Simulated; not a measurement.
# AlP(100) slab, H on both faces (90 atoms): cheaper and dearer calculations compared, part 3 of 3

Aim: see how far forces and energy of AlP(100) slab, H on both faces (90 atoms) move when the settings change, and what each change costs. A setting counts as converged where the r.m.s. difference of forces stays under 1 % of the r.m.s. force.

Kohn-Sham DFT, PBE, PAW (set soft_2), plane waves.

The cell: 27 Al, 27 P and 36 H. Caps of real hydrogen don't mimic the fractional bonds of a polar compound. Beside vacuum, support functions can miss their usual error bounds without a warning. Only the Γ point is sampled, in a cell whose shortest periodic width is 12 Å.

So far. Step 7 (Accuracy high): Forces differ from the reference by 0.012 meV/Å r.m.s., 0.0027 % of their size, well within a tolerance of 1 %. Step 8 (RPW86 exchange with PBE correlation+rVV10): Forces differ from the reference by 64 meV/Å r.m.s., 15 % of their size. It took 34 s and 25 cycles; the reference's time can't be set against it, since the two runs asked for unlike analyses.

## (10) The reference in detail

The comparisons rest on this run, so its electronic structure is set out here.

Length of the force by element:

| element | coordination | atoms | mean length of the force (eV/Å) | spread | least | most |
| --- | --- | --- | --- | --- | --- | --- |
| Al | all | 27 | 0.653 | 0.231 | 0.241 | 1.16 |
| H | all | 36 | 0.479 | 0.185 | 0.179 | 0.978 |
| P | all | 27 | 0.960 | 0.322 | 0.333 | 1.63 |

Löwdin charges by element (they lack the spilled electrons, 0.032 e an atom on average):

```csv
element,coordination,atoms,mean charge (e),spread,least,most
Al,all,27,0.394,0.0538,0.323,0.481
H,all,36,-0.0576,0.0694,-0.141,0.0199
P,all,27,-0.210,0.205,-0.364,0.0912
```

By region:

```csv
region,atoms,mean length of the force (eV/Å)
slab,54,0.807
hydrogen,36,0.48
```

Density of states as counts of states in windows of 1 eV (from the Fermi level), total and the larger projections:

```csv
from (eV),to (eV),total,slab,P p,Al p,H s,hydrogen,Al s
-16,-15,0.1,0.0,0.0,0.0,0.0,0.0,0.0
-15,-14,10.5,7.4,0.1,0.9,3.0,3.0,0.7
-14,-13,8.5,6.4,0.2,1.0,2.0,2.0,0.5
-13,-12,10.1,9.9,0.3,2.4,0.1,0.1,1.8
-12,-11,20.2,19.9,0.4,5.4,0.2,0.2,2.1
-11,-10,4.7,4.7,0.1,1.3,0.0,0.0,0.3
-10,-9,11.3,5.6,4.8,0.2,5.5,5.5,0.2
-9,-8,2.8,2.0,1.3,0.1,0.7,0.7,0.5
-8,-7,26.2,20.9,12.0,1.9,5.0,5.0,6.1
-7,-6,32.6,24.0,13.5,4.3,8.3,8.3,5.1
-6,-5,26.1,23.9,15.5,5.6,1.9,1.9,1.7
-5,-4,26.9,23.7,15.5,6.3,2.9,2.9,1.7
-4,-3,40.2,38.1,27.7,9.1,1.7,1.7,0.8
-3,-2,17.0,15.3,11.2,3.6,1.4,1.4,0.5
-2,-1,8.9,5.9,1.9,2.8,2.9,2.9,1.0
-1,0,5.7,3.4,0.8,2.0,1.9,1.9,0.2
0,1,39.3,27.0,7.7,11.6,6.8,6.8,3.5
1,2,29.0,19.2,4.3,7.8,1.1,1.1,4.5
2,3,49.5,30.9,6.8,18.0,3.4,3.4,3.6
3,4,50.8,24.8,6.9,13.0,2.6,2.6,3.7
```

The levels nearest the highest filled one (over half full), pooled over k-points and spins:

```
level less the highest filled one (eV)  occupation
                                 -1.81           2
                                 -1.79           2
                                -0.523           2
                               -0.0073        1.29
                               -9.0e-4        1.17
                                     0        1.16
                                0.0602        0.22
                                0.0873        0.08
                                0.0982       0.053
                                 0.133       0.013
                                 0.152       0.006
                                 0.190       0.001
```

Planar average of the electrostatic potential energy along the normal, with the Fermi level as zero, after a running mean with a triangular window 4 Å wide at its base:

```
height (Å)  potential energy (eV)
       0.0                   2.96
       0.6                   2.77
       1.0                   2.62
       1.6                   2.43
       2.1                   2.27
       2.7                   2.02
       3.1                   1.67
       3.7                   0.73
       4.2                  -0.45
       4.8                  -2.48
       5.2                  -3.95
       5.8                  -5.28
       6.4                  -5.59
       6.8                  -5.49
       7.4                  -5.33
       7.9                  -5.31
       8.5                  -5.35
       8.9                  -5.16
       9.5                  -4.77
       9.9                  -4.60
      10.5                  -4.54
      11.0                  -4.59
      11.6                  -4.34
      12.0                  -3.74
      12.6                  -2.45
      13.2                  -0.81
      13.7                   0.47
      14.3                   2.04
      14.7                   2.91
      15.3                   3.59
      15.7                   3.77
      16.3                   3.68
      16.8                   3.55
      17.4                   3.35
      17.8                   3.21
      18.4                   3.01
```

ELF in the ca plane at fractional y = 0.000, with atoms of P and Al and H within 0.2 Å of it. It is the smooth field of the valence electrons, not physical close to the nuclei.

Ten even steps from '0' (0.00 × 1e-1) to '9' (9.95 × 1e-1), each cell a mean:
```
00000000025884167410002688426741000000000000
00000000013540068510002576005751000000000000
00000000036896366300002688646641000000000000
00000000169999532100112589876410000000000000
00000000037896200000120037642100000000000000
00000000012442000001220102310000000000000000
00000000037997310000121147742100000000000000
00000000159998543100012699876410000000000000
00000000026884267300002688436631000000000000
00000000013540068510002575006741000000000000
00000000037896366300002688546630000000000000
00000000159998543100112589875410000000000000
00000000026886200000120036642000000000000000
00000000013442000001220102310000000000000000
00000000158997310000121147752100000000000000
00000000169998543100012699876410000000000000
00000000026885267300002688337630000000000000
00000000013540068410002575006741000000000000
00000000037895266300002688547630000000000000
00000000169998543100112589875310000000000000
00000000036886210000220036632000000000000000
00000000002332000001220102310000000000000000
00000000048997311000121158753100000000000000
00000000169999554100112689876420000000000000
```
Columns run along c (18.6 Å), rows up along a (11.6 Å). Atoms in or near the plane, at fractional coordinates: P at (0.31, 0.26), Al at (0.53, 0.10), P at (0.61, 0.27), P at (0.31, 0.60), Al at (0.53, 0.43), P at (0.61, 0.60), P at (0.31, 0.94), Al at (0.53, 0.77), P at (0.61, 0.93), H at (0.27, 0.17), H at (0.27, 0.37), H at (0.27, 0.50), H at (0.27, 0.70), H at (0.27, 0.03) and more.

Electrostatic potential energy in the ca plane at fractional y = 0.000, with atoms of P and Al and H within 0.2 Å of it. With pseudopotentials it is smooth inside the atoms' cores, unlike the true potential.

Ten even steps from '0' (-48 eV) to '9' (6 eV), each cell a mean:
```
99999999999840038999999985004899999999999999
99999999999720017999999983002899999999999999
99999999999852158999999986115899999999999999
99999999998427789999987778778999999999999999
99999999998658999999976666899999999999999999
99999999999889999999876776899999999999999999
99999999998548899999976667899999999999999999
99999999998536689999988777778999999999999999
99999999999840048999999984015899999999999999
99999999999720027999999982002899999999999999
99999999999741158999999985115899999999999999
99999999998326789999987778778999999999999999
99999999998658999999975666899999999999999999
99999999999889999999876876899999999999999999
99999999998448999999976667899999999999999999
99999999998546689999988777678999999999999999
99999999999840048999999984015899999999999999
99999999999720027999999972003899999999999999
99999999999741158999999985116999999999999999
99999999998326789999987677789999999999999999
99999999998658999999976666899999999999999999
99999999999889999999866876899999999999999999
99999999998548899999976667899999999999999999
99999999998536679999988788778999999999999999
```
Columns run along c (18.6 Å; values clipped at the 3rd and 97th percentile), rows up along a (11.6 Å). Atoms in or near the plane, at fractional coordinates: P at (0.31, 0.26), Al at (0.53, 0.10), P at (0.61, 0.27), P at (0.31, 0.60), Al at (0.53, 0.43), P at (0.61, 0.60), P at (0.31, 0.94), Al at (0.53, 0.77), P at (0.61, 0.93), H at (0.27, 0.17), H at (0.27, 0.37), H at (0.27, 0.50), H at (0.27, 0.70), H at (0.27, 0.03) and more.

Mean Löwdin charges: Al +0.39, H -0.06, P -0.21 e (they miss 1.2 % of the electrons, so they add up to more than the cell's charge). Charges this small depend on the projection, at times even in sign. The potential slopes across the vacuum by 0.33 eV/Å: the slab bears a dipole, and with periodic images along the normal there is no flat vacuum level to read.

## (11) Local order

These statistics describe the geometry on which the runs were made.

Normalised to the volume that the atoms fill. Pair distribution functions g(r), in bins of 0.2 Å:

```csv
r (Å),total,H-H,H-Al,H-P,Al-Al,Al-P,P-P
1.20,0.78,4.86,0.00,0.00,0.00,0.00,0.00
1.40,1.25,0.00,0.00,5.21,0.00,0.00,0.00
1.60,1.54,3.33,4.22,0.00,0.00,0.00,0.00
1.80,0.00,0.00,0.00,0.00,0.00,0.00,0.00
2.00,0.00,0.00,0.00,0.00,0.00,0.00,0.00
2.20,0.03,0.00,0.00,0.00,0.00,0.15,0.00
2.40,2.46,1.46,0.00,0.00,0.00,12.41,0.00
2.60,0.25,1.18,0.24,0.00,0.00,0.00,0.00
2.80,0.60,0.00,1.18,1.32,0.00,0.00,0.00
3.00,0.01,0.00,0.06,0.00,0.00,0.00,0.00
3.20,0.92,0.00,2.06,1.78,0.00,0.00,0.00
3.40,0.05,0.00,0.00,0.21,0.00,0.00,0.00
3.60,0.00,0.00,0.00,0.00,0.00,0.00,0.00
3.80,2.85,3.95,0.00,0.16,12.45,0.00,11.76
4.00,1.11,1.19,1.32,1.73,0.71,0.00,1.42
4.20,1.20,0.96,2.42,1.95,0.00,0.00,0.00
4.40,0.32,0.22,0.00,0.00,0.00,1.60,0.00
4.60,1.54,1.29,0.11,0.00,0.00,7.32,0.00
4.80,0.42,0.00,0.83,0.92,0.00,0.00,0.00
5.00,0.33,0.03,0.42,0.92,0.00,0.00,0.00
5.20,0.49,0.27,1.15,0.71,0.00,0.00,0.00
5.40,0.90,2.27,0.00,0.00,3.09,0.00,2.94
5.60,0.07,0.12,0.00,0.00,0.20,0.00,0.36
5.80,0.28,0.00,0.94,0.05,0.00,0.25,0.00
6.00,0.99,0.00,0.19,0.85,0.00,4.11,0.00
6.20,0.37,0.21,0.82,0.60,0.00,0.00,0.00
6.40,0.78,0.57,1.10,1.76,0.00,0.00,0.00
6.60,0.92,0.34,0.51,0.29,3.82,0.00,3.73
```

Bonds by pair of elements; cutoffs follow the first minimum of g(r), held within bounds set by covalent radii, and pairs that aren't listed don't count as bonded:

| pair A-B | cutoff (Å) | bonds | mean length (Å) | spread (Å) | shortest (Å) | B about A | A about B |
| --- | --- | --- | --- | --- | --- | --- | --- |
| H-Al | 2.02 | 18 | 1.58 | 0.024 | 1.53 | 0.5 | 0.667 |
| H-P | 1.73 | 18 | 1.43 | 0.026 | 1.38 | 0.5 | 0.667 |
| Al-P | 2.83 | 90 | 2.37 | 0.033 | 2.29 | 3.33 | 3.33 |

How many atoms have how many bonded neighbours:

```csv
element,mean,1,4
Al,4,0,27
H,1,36,0
P,4,0,27
```

For some of the pairs, g(r) has its first main peak near 1.58 Å (H-Al), 1.42 Å (H-P), 3.86 Å (Al-Al), 2.37 Å (Al-P) and 3.86 Å (P-P). With the cutoffs above, all Al atoms have 4, all H atoms have 1 and all P atoms have 4 bonded neighbours.

A closer look about P34, which bears the longest force: 8 atoms, nearest first, numbered in the order of the input, with positions taken from that point.

```csv
atom,x,y,z,distance (Å),bonds,Löwdin charge (e),Fx,Fy,Fz (eV/Å)
P34,0.00,0.00,0.00,0.00,4,-0.35,0.84,0.86,-1.10
Al27,0.07,-1.85,1.35,2.29,4,0.39,-0.03,-0.63,0.51
Al13,-1.86,0.08,-1.38,2.32,4,0.33,-0.38,-0.12,0.25
Al33,0.05,2.01,1.35,2.42,4,0.39,0.11,-0.47,0.35
Al31,2.00,0.02,-1.38,2.43,4,0.32,-0.16,0.33,0.79
P12,-1.81,-1.83,2.73,3.75,4,-0.36,-0.68,-0.81,-0.72
P16,-3.78,0.08,0.01,3.78,4,-0.35,-0.09,-0.42,-1.08
P18,-1.86,1.97,2.69,3.82,4,-0.36,-0.08,0.26,-0.19
```

The column of bonds counts only the pairs H-Al within 2.02 Å, H-P within 1.73 Å, Al-P within 2.83 Å; other neighbours, such as metal atoms beside each other in a compound, aren't counted, and periodic images can show an atom twice.

## (12) What came out

```
free energy per atom        : -394.3468 eV/atom
r.m.s. force component      : 0.4311 eV/Å
wall time of the 7 DFT runs : 3.7 min
```

Tightening the reference moves its forces by 0.0027 % with the preset high at the same cutoff, within the tolerance. No finished run tests a higher cutoff or a denser k-mesh on its own, so convergence there is open, and in a cell without a clear gap sampling can be the largest error. Of the other numerical variants, support functions medium (0.32 %) stays within 1 % of the reference. Among the changes of functional, dispersion, potentials or spin set against this reference, functional LDA moves the forces most, by 103 meV/Å r.m.s. (24 %). At 90 atoms the run with support functions medium takes roughly 3.2 times the time of plane waves (whose run also made extra analyses, so the like-for-like ratio is larger), in 24 SCF cycles against 24. Differences between support functions and plane waves include what basis error the plane-wave run still has.

6 levels are partly filled by over 2 % (at Γ alone), and the list of levels jumps by 1.3 eV between -1.79 and -0.52 eV: the Fermi level sits among few, sparse states, as at a band edge, among defect levels or in a metal whose levels bunch into shells on a coarse mesh. With the cutoffs above, all Al atoms have 4, all H atoms have 1 and all P atoms have 4 bonded neighbours.

Caveats: The geometry was built by rule, was displaced at random and isn't relaxed at this level: its force components are 0.43 eV/Å r.m.s. The slab bears a dipole and has periodic images along its normal, so a spurious field crosses the vacuum.

Wall times in the study that this comes from, which may hold more runs than are used here (SCF and DOS, Al3P3H4, 90 atoms, k-mesh 1×1×1), all on 8 threads of Arm Neoverse V2, shared host:

| level | cutoff | runs | wall time |
| --- | --- | --- | --- |
| PBE | 420 eV | 2 | 15 to 17 s each |
| LDA | 420 eV | 1 | 15 s |
| revPBE | 420 eV | 1 | 16 s |
| PBE | 900 eV | 1 | 68 s |
| PBE, medium-accuracy support functions | 420 eV | 1 | 55 s |
| – | 420 eV | 1 | 34 s |

[Logs are printed without paths, hosts, clocks, repeated set-up lines and the standing remarks that a program may print on its own settings, such as how far it seeks lower states.]

[Hosts, paths, dates, database ids (printed as entryN), source tags and the programs' standing remarks are cut or masked in the printed files.]
